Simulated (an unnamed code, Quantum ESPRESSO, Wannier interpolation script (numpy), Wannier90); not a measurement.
# free-standing square Ti monolayer, spacing 3.069 A: anomalous Hall and Nernst conductivities from Wannier functions, part 3 of 3

Wanted: a Wannier model of free-standing square Ti monolayer, spacing 3.069 A with spin–orbit coupling, checked against the run, and its Hall response.

Quantum ESPRESSO and Wannier90; PBEsol, plane waves, spinors with spin–orbit coupling; Wannier interpolation.

So far. Step 2 (The state with spin–orbit coupling): The run ends ferromagnetic, in the typed pattern.

## 9. Berry-phase sums

Level of this step: Wannier interpolation of PBEsol plane-wave DFT on spinors with spin-orbit coupling, PseudoDojo norm-conserving fully relativistic potentials; rigid bands, intrinsic parts; majority spin along the axis (Wannier interpolation script (numpy)).

Now the model is summed over the zone. Several meshes show the convergence; the finer ones use the symmetry of the state to skip equivalent points.

A script takes Wannier90's subspace and gauge as they are, with no iterations of its own, and reads the exact spin matrices. Pairs of states closer than 0.02 eV are damped in the spin and orbital sums (the key broadening serves the optics alone). Meshes are rounded to multiples of the Wannier mesh, and the results are averaged over the point group, which imposes its zeros and equalities. The key l_leaves_out drops the listed p shells from the orbital operator. The cell holds 14.0 Å along the normal, vacuum included. Logs give S/cm of that cell; tables and results give the sheet's conductance, and components with a current or field along the normal have no meaning. The axis is that of the majority spin, which the programs print as a positive magnetization.

The input, berry.in:

```
seed = w
model = wannier90
reduce_mesh = true
fermi_energy = -1.48604
temperature = 300
threads = 2
electrons = 4
moments = -0.000 -0.000 1.690
meshes = 55 55 1  115 115 1  170 170 1
outer_window = -5.61 22.72
frozen_window = -5.61 1.51
l_leaves_out = 2  # p shells of the metals
broadening = 0.05
plane = -0.5 -0.5 -0.0  1 0 0  0 1 0
plane_points = 61
node_window = 0.2
node_mesh = 14
```

On the command line:

```console
python berry.py berry.in
```

The program printed:

```text
Wannier interpolation of Berry-phase quantities

 bands 81, functions 18, k-points 25 (5 5 1), neighbours 6
 states in the outer window: 75 to 79; frozen: 10 to 14
 subspace: Omega_I = 21.1419 A^2 [...]; least singular value of the projections 1.86e-01; [...]; share on the trial orbitals 0.9670
 total spread 34.2431 A^2
   n      centre (A)                     spread (A^2)
   1    0.0000    0.0000    7.0000     2.5936
   2    0.0000    0.0000    7.0000     2.6548
   3    0.0000    0.0000    7.0000     3.7676
   4    0.0000    0.0000    7.0000     3.6564
   5    0.0000    0.0000    7.0000     2.8574
   6    0.0000    0.0000    7.0000     2.9269
[...]
sums are averaged over 16 operations of the point group (8 with time reversal)
 Fermi level of the model for 4 electrons at 300 K: -1.5079 eV (-22 meV from the typed one)
 model ready after 1 s

 anomalous Hall conductivity at the Fermi level (S/cm)
   mesh            T = 0: yz          zx          xy    |  T: yz          zx          xy       seconds   points summed
   55   55    1          0.0         0.0        10.5  |         0.0         0.0        10.8       0.8      3025
  115  115    1          0.0         0.0        10.6  |         0.0         0.0        10.8       0.5      1950
  170  170    1          0.0         0.0        10.6  |         0.0         0.0        10.7       1.0      4275
 mesh 55 55 1: spin Hall z:xy x:yz y:zx      -9.1      -0.5      -0.6; orbital     802.7    -146.8     100.0; Nernst   0.000   0.000   0.013
 mesh 115 115 1: spin Hall z:xy x:yz y:zx      -9.1      -0.5      -0.6; orbital     802.8    -146.4     100.0; Nernst   0.000   0.000   0.013
 mesh 170 170 1: spin Hall z:xy x:yz y:zx      -9.1      -0.5      -0.6; orbital     802.8    -146.5     100.0; Nernst   0.000   0.000   0.015
 largest part removed by the averaging on the shifted mesh 55 55 1 (noise of model and mesh): ahc 0, shc 0, ohc 0

 at the Fermi level, T = 300 K: states below 4.000, density of states 2.440 /eV a cell
 anomalous Nernst conductivity yz zx xy (A/(m K)):     0.000     0.000     0.015
 plasma energies xx yy zz (eV):    2.764    2.764    0.000
 spin moment of the model (muB):    0.000    0.000    2.324
 orbital moment about the atoms (muB):   0.0000   0.0000  -0.0337
 spin Hall conductivity ((hbar/e) S/cm); rows current, columns field
   x         0.0        0.0        0.0
             0.0        0.0       -0.5
             0.0        0.6        0.0
   y         0.0        0.0        0.5
             0.0        0.0        0.0
            -0.6        0.0        0.0
   z         0.0       -9.1        0.0
             9.1        0.0        0.0
             0.0        0.0        0.0
 orbital (atom-centred) Hall conductivity ((hbar/e) S/cm); rows current, columns field
   x         0.0        0.0        0.0
             0.0        0.0     -146.5
             0.0     -100.0        0.0
   y         0.0        0.0      146.5
             0.0        0.0        0.0
           100.0        0.0        0.0
   z         0.0      802.8        0.0
          -802.8        0.0        0.0
             0.0        0.0        0.0
[...]
curvature map on 61 x 61 points: largest |Omega| x y z (A^2)        0.0        0.0        0.4

 touching points of neighbouring bands within 0.2 eV: 13 found (0 s; the search isn't exhaustive)
    k (fractional)              lower band  E-EF (eV)  Chern number
  -0.0583   0.4552   0.0000        3       0.059 line or unresolved
   0.4552  -0.0583   0.0000        3       0.059 line or unresolved
   0.0817  -0.4127   0.0000        3      -0.147 line or unresolved
  -0.4126   0.0818   0.0000        3      -0.147 line or unresolved
   0.3016  -0.2682   0.0000        4       0.052 line or unresolved
  -0.2682   0.3016   0.0000        4       0.052 line or unresolved
  -0.4957  -0.2664   0.0000        3       0.025 line or unresolved
  -0.2664  -0.4957   0.0000        3       0.025 line or unresolved
  -0.4786   0.2658   0.0000        3       0.022 line or unresolved
   0.2658  -0.4786   0.0000        3       0.022 line or unresolved
  -0.2933  -0.2730   0.0000        4       0.048 line or unresolved
   0.4706   0.0571   0.0000        3       0.118 line or unresolved
   0.0571   0.4706   0.0000        3       0.117 line or unresolved

 done after 3 s
```

Run time: 3.8 s. Hardware: 2 threads of Arm Neoverse V2, shared host; peak memory 0.14 GiB; 6 s of CPU time.

Counting electrons on the dense mesh moves the Fermi energy by -22 meV from the typed one; the mesh and smearing of the self-consistent run and the miss of the model all enter. All sums of the script use the moved value.

The model follows the run's bands within 1.5 eV of the Fermi energy to 22 meV r.m.s. and 176 meV at worst, inside the 50 and 400 meV that were set as limits.

On the meshes from coarse to fine the Hall conductance at 300 K reads 0.039, 0.039 and 0.039 e²/h. The value is small.

On the meshes from coarse to fine the spin Hall component z:xy at 300 K reads -0.033, -0.033 and -0.033 (hbar/e) e²/h. The value is small.

T = 300 K, mesh [170, 170, 1]. Table of anomalous Hall conductivity, xy by shift of the Fermi energy, zero at the neutral filling:

```csv
shift of the Fermi energy (eV),"anomalous Hall conductivity, xy (e²/h)"
-1.50,0.003
-1.40,0.004
-1.30,0.006
-1.20,0.009
-1.10,0.013
-1.00,0.019
-0.90,0.022
-0.80,0.02
-0.65,0.177
-0.55,0.594
-0.45,0.268
-0.35,0.194
-0.25,0.105
-0.15,0.062
-0.05,0.043
0.00,0.039
0.05,0.036
0.15,0.012
0.25,-0.059
0.35,-0.091
0.45,-0.228
0.55,-0.391
0.65,-0.22
0.80,-0.099
0.90,-0.142
1.00,-0.111
1.10,-0.078
1.20,-0.219
1.30,-0.509
1.40,-0.396
1.50,-0.201
```

Bands and moments of 0 K. The anomalous Nernst conductivity, xy by T:

| T (K) | anomalous Nernst conductivity, xy (nA/K) |
| --- | --- |
| 50 | 0.001 |
| 100 | 0.004 |
| 150 | 0.007 |
| 200 | 0.011 |
| 300 | 0.021 |
| 400 | 0.039 |
| 500 | 0.067 |

T = 300 K, mesh [170, 170, 1]. Table of spin Hall conductivity, z:xy by shift of the Fermi energy, zero at the neutral filling:

```
shift of the Fermi energy (eV)  spin Hall conductivity, z:xy ((hbar/e) e²/h)
                         -1.50                                        -0.001
                         -1.35                                        -0.003
                         -1.20                                        -0.005
                         -1.05                                        -0.008
                         -0.95                                        -0.012
                         -0.80                                        -0.026
                         -0.65                                        -0.087
                         -0.50                                        -0.193
                         -0.35                                        -0.141
                         -0.20                                        -0.055
                         -0.05                                        -0.033
                          0.00                                        -0.033
                          0.05                                        -0.034
                          0.20                                         -0.04
                          0.35                                        -0.063
                          0.50                                        -0.112
                          0.65                                        -0.137
                          0.80                                         0.042
                          0.95                                        -0.024
                          1.05                                         0.005
                          1.20                                        -0.032
                          1.35                                        -0.141
                          1.50                                         -0.04
```

## 10. Results

```
state                                                     : ferromagnetic
anomalous Hall conductivity at 300 K, σ_xy                : 0.039 e²/h
anomalous Nernst conductivity at 300 K, α_xy              : 0.02 nA/K
spin Hall conductivity z:xy (spin:current,field) at 300 K : -0.033 (hbar/e) e²/h
Wannier functions                                         : 18, miss along the path 22 meV r.m.s. near the Fermi energy
```

In words: At 300 K the intrinsic Hall conductivity of the sheet is 0.039 e²/h. The spin Hall conductivity z:xy is -0.033 (hbar/e) e²/h. Within ±1.0 eV this spin Hall component is largest in size, about -0.25, with the Fermi energy shifted by -0.55 eV, and it changes sign in that range; away from zero shift the mesh wasn't checked. A shift of the Fermi energy by ±0.1 eV moves the largest component between 0.031 and 0.05 e²/h. The curvature on the map reaches about 0.41 Å². In the results only the spin Hall component with the spin along the moments is given; where spin–orbit splittings are small, it also hangs on the damping of close pairs (0.02 eV here). Only the intrinsic part is computed; wherever there are carriers, scattering adds side-jump and skew parts of either sign. The typed magnetic state was kept; it was not shown to be the lowest, and a real sample may order otherwise. The atoms were not relaxed.

[Logs and program files are shortened in this print: banners, set-up blocks, solver, clock and traceback lines can be left out without a mark of their own.]

[Logs are printed without paths, hosts, clocks, repeated set-up lines and the standing remarks that a program may print on its own settings, such as how far it seeks lower states.]

[Hosts, paths, dates, database ids (printed as entryN), source tags and the programs' standing remarks are cut or masked in the printed files.]

[Where a cell is said to come from a database of computed structures, the database is the Materials Project.]

[Lattice constants of own cells that a recipe calls measured were typed without a cited source.]

[This study's Quantum ESPRESSO runs used version 7.5.]
